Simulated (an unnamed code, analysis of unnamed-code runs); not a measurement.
# H3 (N-V-N) centre in diamond: zero-phonon line, HSE06 on PBE structures, part 2 of 3

Subject: H3 (N-V-N) centre in diamond. Wanted: its zero-phonon line, in one set-up (HSE06 on PBE structures, 216-site cell, PBE lattice, 420 eV, k: the zone centre alone). The model is a cell of 216 host atoms with 1 site emptied, N put on another atom's site and N put on another atom's site. The excitation energy is a difference of total energies with one electron moved up within one spin channel. Exact exchange opens the gap, stiffens bonds and lessens the self-interaction error, at many times the cost.

unnamed code; HSE06 on PBE structures, 216-site cell, PBE lattice, 420 eV, k: the zone centre alone.

So far: Starting point; Relaxation, charge 0; Ground state.

**4. Ground state at the level of the structure**

The ground state is solved at the level of the structure too, which shows how far its levels are spread.

This step: plane-wave PAW DFT, PBE; single point of a defect supercell.

File ground_geo/input.yaml:

```yaml
crystal:
  lattice:
    - [10.71474525, 0.0, 0.0]
    - [0.0, 10.71474525, 0.0]
    - [0.0, 0.0, 10.71474525]
  atoms:
    - { symbol: C, position: [-0.000146226, 0.000243415, 0.16659895] }
    - { symbol: C, position: [-0.00014441, 0.166660944, 0.000182688] }
    - { symbol: C, position: [0.166598738, -4.7e-07, -6.2819e-05] }
    - { symbol: C, position: [0.166804693, 0.167115681, 0.167055259] }
    - { symbol: C, position: [0.083357373, 0.083714976, 0.250067852] }
    - { symbol: C, position: [0.083360635, 0.250128565, 0.083653735] }
    - { symbol: C, position: [0.249971028, 0.083636007, 0.083574084] }
    - { symbol: C, position: [0.250425688, 0.250865054, 0.250803507] }
    - { symbol: C, position: [-0.000212613, -9.05e-07, 0.499936848] }
    - { symbol: C, position: [0.000102322, 0.166945575, 0.333393528] }
    - { symbol: C, position: [0.166664117, 0.000547778, 0.333234904] }
    - { symbol: C, position: [0.166132296, 0.166196349, 0.500346356] }
    - { symbol: C, position: [0.083082665, 0.082830249, 0.583421343] }
    - { symbol: C, position: [0.083674853, 0.250267005, 0.416991011] }
    - { symbol: C, position: [0.250089613, 0.083774759, 0.416967192] }
    - { symbol: C, position: [0.24847775, 0.248820834, 0.583980516] }
    - { symbol: C, position: [-0.000145652, -0.000245254, 0.833275264] }
    - { symbol: C, position: [-0.000135954, 0.166190228, 0.666893044] }
    - { symbol: C, position: [0.166665135, -0.000549171, 0.666641446] }
    - { symbol: C, position: [0.166507785, 0.16628973, 0.833646505] }
    - { symbol: C, position: [0.083173048, 0.083169448, 0.916767549] }
    - { symbol: C, position: [0.082881857, 0.249486547, 0.750450828] }
    - { symbol: C, position: [0.249776906, 0.082665575, 0.750181738] }
    - { symbol: C, position: [0.249777704, 0.249755478, 0.917270931] }
    - { symbol: C, position: [0.000104439, 0.333455248, 0.166884778] }
    - { symbol: C, position: [-0.000212168, 0.499999201, -6.256e-05] }
    - { symbol: C, position: [0.16666546, 0.333297376, 0.000486024] }
    - { symbol: C, position: [0.166136088, 0.500407082, 0.166134176] }
    - { symbol: C, position: [0.083677423, 0.417051841, 0.250203477] }
    - { symbol: C, position: [0.083080549, 0.583482178, 0.082767421] }
[... 77 lines left out ...]
    - { symbol: "N", position: [0.40918059, 0.409109832, 0.590826181] }
    - { symbol: "N", position: [0.409192527, 0.590876948, 0.409050874] }
[... 98 lines left out ...]
    - { symbol: C, position: [0.666627391, 0.665935216, 0.8325103] }
    - { symbol: C, position: [0.666628646, 0.832575188, 0.665872815] }
    - { symbol: C, position: [0.833604425, 0.666434714, 0.666371898] }
    - { symbol: C, position: [0.833164898, 0.833105467, 0.833044869] }
    - { symbol: C, position: [0.749789082, 0.749827353, 0.916286204] }
    - { symbol: C, position: [0.749791652, 0.916348762, 0.749764836] }
    - { symbol: C, position: [0.916820459, 0.749857838, 0.749793495] }
    - { symbol: C, position: [0.916500382, 0.916569825, 0.916503981] }
basis:
  ecutwfc: 420
  xc_grid: 2
hamiltonian:
  xc: pbe
kpoints:
  mp_grid: { grid: [1, 1, 1] }
magnetization:
  spin_polarized: true
  initial_magnetization: 0
  spin_locking: { lock_magnetization: hard }
scf:
  occupations: { method: fermi_dirac, width: 0.01 }
  max_iter: 120
  n_extra_bands: 20
  lower_state_search: "off"
output:
  forces: true
  eigenvalues: true
  eigenstates: { localisation: true }
checkpoint:
  read: "../relax.run"
  write: "../ground_geo.run"
  compress: false
  write_wavefunctions: true
  write_every: 100000
```

On the command line:

```bash
dft run input.yaml --threads 32 --pin off --max-ram 84787MiB --backend cuda --events-out ev --progress --plain --runs-dir out --max-vram 78GiB
```

Numbers of over 12 decimals in the logs are rounded to 6 here.

Log:

```text
[...]
device memory: the entry about to start is reckoned to put 7.8 GiB on a device that reports 177.0 GiB free (of which the cap on the GPU budget leaves the run 78.0 GiB)
GPU FFT provider: cuFFT
GPU libraries: cuBLAS 13.8.1, cuFFT 12.4.0, cuSOLVER 12.3.2
GPU matrix products: emulated (plane waves: as basis.precision tells), large ones in fixed point in workspaces of 1.00 GiB
Crystal: 215 atoms, lattice volume = 1230.115 Å³
Basis set: ecut = 420 eV, 23871 PW (Γ), exchange–correlation on 144×144×144 points (8 copies of the dense FFT grid, shifted against one another)
Bands: 451, of which v1, the nominal top of the filled ones, is band 431 counted from 1 (430 counted from 0)
Symmetry: 1 space group operations
[...]
k-points: 1
[...]
GPU buffer pool allocated for 373248 grid points (all kernels)
GPU transforms: local potential and band sums: pruned to the plane-wave sphere, on 72×72×72
[...]
SCF iter   1: F=—  HF=-54182.893575 eV  |Δ(HF+E_count)|=         —  Δρ=1.29e-6 (↑1.29e-6 ↓1.29e-6)  dr2=5.70e-8  dr2_m=0.00e0  M=0.000 μB ∫|m|=0.000 μB  Hψ=2700
[...]
SCF iter   2: F=-54182.893575 eV  HF=-54182.893575 eV  |Δ(HF+E_count)|=   3.07e-9  Δρ=9.73e-7 (↑9.73e-7 ↓9.73e-7)  dr2=3.30e-8  dr2_m=0.00e0  M=0.000 μB ∫|m|=0.000 μB  Hψ=886
SCF 1 converged in 2 iterations: F = -54182.893575 eV  dr2 = 3.30e-8
[...]
SCF converged after 2 iterations
Magnetization: 0.0000 μB (431.0000 up, 431.0000 down)
Absolute magnetization: 0.0000 μB (∫|ρ↑−ρ↓|)
[...]
Per-site moments (μB) at R_I (Å): [(0.0, 0.637365), (0.0, 0.637363), (0.0, 0.637340), [... 12 left out ...]
Free energy (F): -54182.893575 eV
[...]
Internal energy: -54182.893575 eV  (E = F + TS)
E sigma→0 (E₀):  -54182.893575 eV
Fermi energy:    14.486596 (↑ 14.486596, ↓ 14.486596) eV
[...]
--- Forces (eV/Å), atoms counted from 1 ---
  atom   1  C      0.00025260    -0.00015194    -0.00032166
  atom   2  C     -0.00021215    -0.00002555    -0.00076679
  [... 4 atoms left out ...]
  [... 209 more lines of this table ...]
  max |Σ_I F_I| component: 3.10e-5 eV/Å
--- Band table (eV) ---
[...]
```

It took 2 s on 1 × NVIDIA GB200 with 32 threads of Arm Neoverse V2, shared host; peak memory 1.6 GiB; 10 s of CPU time.

This step gave:

```
free energy        : -54182.8936 eV
spin contamination : 0
```

From eigenstates.tsv, first k-point; energies on the run's zero. The participation number counts the atoms that a state is spread over, of 215; bands count from 0.

| spin | band | energy (eV) | occupation | participation | largest share on | share |
| --- | --- | --- | --- | --- | --- | --- |
| down | 425 | 11.779 | 1.00 | 143.5 | C181 | 0.02 |
| down | 426 | 12.731 | 1.00 | 32.2 | N108 | 0.12 |
| down | 427 | 12.934 | 1.00 | 149.4 | C111 | 0.03 |
| down | 428 | 12.996 | 1.00 | 197.7 | C110 | 0.01 |
| down | 429 | 13.442 | 1.00 | 19.8 | N108 | 0.15 |
| down | 430 | 13.912 | 1.00 | 14.0 | C110 | 0.16 |
| down | 431 | 15.061 | 0.00 | 5.6 | C110 | 0.29 |
| down | 432 | 17.276 | 0.00 | 199.9 | C105 | 0.01 |
| down | 433 | 17.294 | 0.00 | 198.1 | C35 | 0.01 |
| down | 434 | 17.300 | 0.00 | 202.3 | C1 | 0.01 |
| down | 435 | 17.341 | 0.00 | 200.3 | C75 | 0.01 |
| up | 425 | 11.779 | 1.00 | 143.5 | C181 | 0.02 |
| up | 426 | 12.731 | 1.00 | 32.2 | N108 | 0.12 |
| up | 427 | 12.934 | 1.00 | 149.4 | C111 | 0.03 |
| up | 428 | 12.996 | 1.00 | 197.7 | C110 | 0.01 |
| up | 429 | 13.442 | 1.00 | 19.8 | N108 | 0.15 |
| up | 430 | 13.912 | 1.00 | 14.0 | C110 | 0.16 |
| up | 431 | 15.061 | 0.00 | 5.6 | C110 | 0.29 |
| up | 432 | 17.276 | 0.00 | 199.9 | C105 | 0.01 |
| up | 433 | 17.294 | 0.00 | 198.1 | C35 | 0.01 |
| up | 434 | 17.300 | 0.00 | 202.3 | C1 | 0.01 |
| up | 435 | 17.341 | 0.00 | 200.3 | C75 | 0.01 |

Under PBE at the zone centre alone, the highest filled state is spread over 14 of 215 atoms, and the lowest empty one, 1.15 eV above it, is spread over 6 of 215 atoms.

**5. Excited state at the ground state's structure**

One electron is moved to the upper level and held there by its overlap; at the ground state's structure the energy difference is the vertical absorption.

This step: plane-wave PAW DFT, HSE06; single point of a defect supercell on the structure relaxed with PBE.

excited/input.yaml, as its differences from ground_geo/input.yaml of step 4:

```diff
@@ -52,3 +52,3 @@
 hamiltonian:
-  xc: pbe
+  xc: hse06
 kpoints:
@@ -60,4 +60,9 @@
 scf:
-  occupations: { method: fermi_dirac, width: 0.01 }
-  max_iter: 120
+  occupations:
+    method: fermi_dirac
+    width: 0.01
+    excite:
+      from: { channel: up, k: 0, band: v1, track: overlap }
+      to: { channel: up, k: 0, band: c1, track: overlap }
+  max_iter: 150
   n_extra_bands: 20
@@ -66,7 +71,5 @@
   forces: true
-  eigenvalues: true
-  eigenstates: { localisation: true }
 checkpoint:
-  read: "../relax.run"
-  write: "../ground_geo.run"
+  read: "../ground.run"
+  write: "../excited.run"
   compress: false
```

Log:

```text
[...]
Warning: checkpoint.read: where the exact-exchange loop starts from the saved orbitals it accepts no state on its first cycle, because this run fills its levels by another recipe than the state's run did (scf.occupations, or the total moment that [...]
[...]
Crystal: 215 atoms, lattice volume = 1230.115 Å³
Basis set: ecut = 420 eV, 23871 PW (Γ), exchange–correlation on 144×144×144 points (8 copies of the dense FFT grid, shifted against one another)
Bands: 451, of which v1, the nominal top of the filled ones, is band 431 counted from 1 (430 counted from 0)
Symmetry: 1 space group operations
[...]
k-points: 1
Excitation: hole v1 ↑ at k 0, (0, 0, 0); particle c1 ↑ at k 0, (0, 0, 0); 1.000000e0 electrons a cell; the bands as a deck names them, k counted from 0 among the points solved; in brackets its point in fractional reciprocal coordinates
[...]
SCF 2 converged in 13 iterations: F = -54196.143321 eV  dr2 = 2.99e-10
[...]
Magnetization: 0.0000 μB (431.0000 up, 431.0000 down)
Absolute magnetization: 1.1341 μB (∫|ρ↑−ρ↓|, with the PAW one-centre terms)
[...]
Per-site moments (μB) at R_I (Å): [(-0.000194546, 0.637365), (-0.000194517, 0.637363), (-8.322939188227005e-5, 0.637340), [... 6 left out ...]
Free energy (F): -54196.143322 eV
[...]
Internal energy: -54196.143322 eV  (E = F + TS)
E sigma→0 (E₀):  -54196.143322 eV
Fermi energy:    14.806406 (↑ 15.260983, ↓ 14.806406) eV  (of the remaining states, beside the excitation)
[...]
--- Forces (eV/Å), atoms counted from 1 ---
  atom   1  C      0.00687370    -0.00082400     0.00399368
  atom   2  C      0.00638119     0.00431899    -0.00148208
  [... 4 atoms left out ...]
  [... 209 more lines of this table ...]
  max |Σ_I F_I| component: 1.63e-4 eV/Å
--- Band table (eV) ---
[...]
guard bands above this table: 18 of the run's 451 bands, where the rule asks 41: the bands that hold charge and the lowest empty level above them stay in the table. [...]
[key lines of the parts left out:]
Converged-ψ floor refinement (derivative, response, wavefunction or occupation consumer): ⟨swp⟩=4.0  Hψ=2975  notcnv=0
```

Run time: 17 s. Hardware: 1 × NVIDIA GB200 with 32 threads; peak memory 2.5 GiB; 63 s of CPU time.

This step gave:

* free energy: -54196.1433 eV
* integral of the absolute spin density: 1.134 μB
* spin contamination: 1.003

**6. Triplet at the ground state's structure**

The moved electron gives a determinant that is half singlet and half triplet; the triplet's energy lets the singlet be extracted.

This step: plane-wave PAW DFT, HSE06; single point of a defect supercell on the structure relaxed with PBE.

triplet/input.yaml, as its differences from excited/input.yaml of step 5:

```diff
@@ -57,12 +57,7 @@
   spin_polarized: true
-  initial_magnetization: 0
+  initial_magnetization: 2
   spin_locking: { lock_magnetization: hard }
 scf:
-  occupations:
-    method: fermi_dirac
-    width: 0.01
-    excite:
-      from: { channel: up, k: 0, band: v1, track: overlap }
-      to: { channel: up, k: 0, band: c1, track: overlap }
-  max_iter: 150
+  occupations: { method: fermi_dirac, width: 0.01 }
+  max_iter: 120
   n_extra_bands: 20
@@ -73,5 +68 @@
   read: "../ground.run"
-  write: "../excited.run"
-  compress: false
-  write_wavefunctions: true
-  write_every: 100000
```

Log:

```text
[...]
Warning: the band count 452 (scf.n_extra_bands) hosts the net moment |M| = 2.0000 μB (N_el = 862) but caps the reachable moment at 2·n_bands − N_el = 42.0000 μB, below the 647 bands that the automatic rule leaves for it — a moment growing past the seed, or [...]
Warning: checkpoint.read: spin seed differs: saved <digest>, current <digest>; [...]
[...]
Crystal: 215 atoms, lattice volume = 1230.115 Å³
Basis set: ecut = 420 eV, 23871 PW (Γ), exchange–correlation on 144×144×144 points (8 copies of the dense FFT grid, shifted against one another)
Bands: 452, of which v1, the nominal top of the filled ones, is band 431 counted from 1 (430 counted from 0)
Symmetry: 1 space group operations
[...]
k-points: 1
[...]
hybrid outer 1: dexx = +1.574e0 eV, tail = 1.03e-3 eV
[...]
Frozen-core exchange: fock
[...]
SCF 3 converged in 5 iterations: F = -54197.278153 eV  dr2 = 7.27e-10
[...]
Magnetization: 2.0000 μB (432.0000 up, 430.0000 down)
Absolute magnetization: 2.3258 μB (∫|ρ↑−ρ↓|, with the PAW one-centre terms)
[...]
Per-site moments (μB) at R_I (Å): [(1.4611160965168945e-5, 0.637365), (1.4610178606785473e-5, 0.637363), (1.8221238932583077e-5, 0.637340), [... 6 left out ...]
Free energy (F): -54197.278153 eV
[...]
Internal energy: -54197.278153 eV  (E = F + TS)
E sigma→0 (E₀):  -54197.278153 eV
Fermi energy:    14.337815 (↑ 15.691872, ↓ 13.899654) eV
[...]
--- Forces (eV/Å), atoms counted from 1 ---
  atom   1  C      0.00858325    -0.00206889    -0.00101003
  atom   2  C      0.00808999    -0.00069053    -0.00272377
  [... 4 atoms left out ...]
  [... 209 more lines of this table ...]
  max |Σ_I F_I| component: 3.34e-5 eV/Å
--- Band table (eV) ---
[...]
```

Run time: 16 s. Hardware: 1 × NVIDIA GB200 with 32 threads; peak memory 2.5 GiB.

Numbers from this step:

```
free energy                           : -54197.2782 eV
total moment                          : 2 μB
integral of the absolute spin density : 2.326 μB
spin contamination                    : 0.009876
```

**7. Relaxation in the excited state**

The zero-phonon line joins two minima, so the atoms are relaxed with the electron held in the upper level.

This step: plane-wave PAW DFT, PBE; Delta-SCF with one electron moved between two levels, relaxation of all atoms.

excited_relax/input.yaml, as its differences from triplet/input.yaml of step 6:

```diff
@@ -52,3 +52,3 @@
 hamiltonian:
-  xc: hse06
+  xc: pbe
 kpoints:
@@ -57,7 +57,12 @@
   spin_polarized: true
-  initial_magnetization: 2
+  initial_magnetization: 0
   spin_locking: { lock_magnetization: hard }
 scf:
-  occupations: { method: fermi_dirac, width: 0.01 }
-  max_iter: 120
+  occupations:
+    method: fermi_dirac
+    width: 0.01
+    excite:
+      from: { channel: up, k: 0, band: v1, track: overlap }
+      to: { channel: up, k: 0, band: c1, track: overlap }
+  max_iter: 150
   n_extra_bands: 20
@@ -67,2 +72,10 @@
 checkpoint:
-  read: "../ground.run"
+  read: "../ground_geo.run"
+  write: "../excited_relax.run"
+  compress: false
+  write_wavefunctions: true
+  write_every: 100000
+relax:
+  f_tol: 0.02
+  max_steps: 50
+  escape_saddle: false
```

Log:

```text
[...]
Crystal: 215 atoms, lattice volume = 1230.115 Å³
Basis set: ecut = 420 eV, 23871 PW (Γ), exchange–correlation on 144×144×144 points (8 copies of the dense FFT grid, shifted against one another)
Bands: 451, of which v1, the nominal top of the filled ones, is band 431 counted from 1 (430 counted from 0)
Symmetry: 1 space group operations
[...]
k-points: 1
[...]
SCF iter   4: F=—  HF=-54181.693906 eV  |Δ(HF+E_count)|=   5.07e-2  Δρ=1.56e-3 (↑1.56e-3 ↓1.31e-3)  dr2=3.11e-2  dr2_m=1.34e-2  M=0.000 μB ∫|m|=0.996 μB  Hψ=1862
[...]
SCF iter  12: F=-54181.706099 eV  HF=-54181.706099 eV  |Δ(HF+E_count)|=   3.35e-9  Δρ=7.13e-7 (↑3.55e-7 ↓7.13e-7)  dr2=2.18e-8  dr2_m=6.23e-10  M=0.000 μB ∫|m|=1.098 μB  Hψ=2743
[...]
Magnetization: 0.0000 μB (431.0000 up, 431.0000 down)
Absolute magnetization: 0.9147 μB (∫|ρ↑−ρ↓|, with the PAW one-centre terms)
[...]
Per-site moments (μB) at R_I (Å): [(-0.000172344, 0.637683), (-0.000172344, 0.637683), (-8.368895127676723e-5, 0.637634), [... 6 left out ...]
Free energy (F): -54182.008250 eV
[...]
Internal energy: -54182.008250 eV  (E = F + TS)
E sigma→0 (E₀):  -54182.008250 eV
[...]
--- Forces (eV/Å), atoms counted from 1 ---
  atom   1  C      0.00337100     0.00012697    -0.00000052
  atom   2  C      0.00335951     0.00001096     0.00011988
  [... 4 atoms left out ...]
  [... 209 more lines of this table ...]
  max |Σ_I F_I| component: 4.37e-6 eV/Å
--- Band table (eV) ---
[...]
--- Relaxed structure (5 steps of the walk, 5 accepted, 0 SCFs on fresh bases) ---
  F+E_penalty+E_count = -54182.00825016 eV   max|allowed force component| = 1.620e-2 eV/Å
  atoms:
    - { symbol: C, position: [-0.000143, 0.000100, 0.166637] }
    - { symbol: C, position: [-0.000143, 0.166700, 3.782240316460546e-5] }
    [... 4 atoms left out ...]
  [... 209 more lines of this table ...]
[key lines of the parts left out:]
SCF converged after 9 iterations
```

Elapsed: 7.1 s, on 1 × NVIDIA GB200 with 32 threads; peak memory 1.5 GiB; 28 s of CPU time.

Step by step:

| step | energy less that of the first step (eV) | largest force component (eV/Å) |
| --- | --- | --- |
| 1 | 0.0000 | 1.4505 |
| 2 | -0.2636 | 0.6016 |
| 3 | -0.2997 | 0.1222 |
| 4 | -0.3019 | 0.0335 |
| 5 | -0.3022 | 0.0162 |

The atoms that moved most (Å):

| atom | dx | dy | dz | length |
| --- | --- | --- | --- | --- |
| C111 | -0.018 | 0.077 | 0.077 | 0.110 |
| C110 | -0.018 | -0.077 | -0.077 | 0.110 |
| C138 | 0.009 | 0.043 | 0.043 | 0.061 |
| C107 | 0.009 | -0.043 | -0.043 | 0.061 |
| C80 | -0.004 | -0.026 | -0.026 | 0.037 |
| C142 | -0.004 | 0.026 | 0.026 | 0.037 |
| C181 | -0.025 | -0.010 | 0.010 | 0.029 |
| C180 | -0.025 | 0.010 | -0.010 | 0.029 |

The atoms nearest to the centre after the run:

| atom | distance (Å) |
| --- | --- |
| N108 | 1.662 |
| N109 | 1.663 |
| C111 | 1.684 |
| C110 | 1.685 |
| C138 | 2.502 |
| C107 | 2.503 |
| C185 | 2.507 |
| C176 | 2.508 |
| C200 | 2.508 |
| C177 | 2.508 |
| C113 | 2.511 |
| C105 | 2.512 |
| C128 | 2.512 |
| C106 | 2.512 |
| C114 | 2.528 |
| C130 | 2.529 |

Numbers from this step:

```
free energy                           : -54182.0083 eV
integral of the absolute spin density : 0.9147 μB
spin contamination                    : 1.001
```

The relaxation ends 1.4 meV an atom lower, with a largest force component of 0.016 eV/Å.

(Continued in part 3 of 3.)

[Logs are printed without paths, hosts, clocks, repeated set-up lines and the standing remarks that a program may print on its own settings, such as how far it seeks lower states.]

[Hosts, paths, dates, database ids (printed as entryN), source tags and the programs' standing remarks are cut or masked in the printed files.]

[For some hosts the program warned that the k-mesh of the response run may be too coarse for force constants and the static dielectric constant; such warnings are not shown here.]
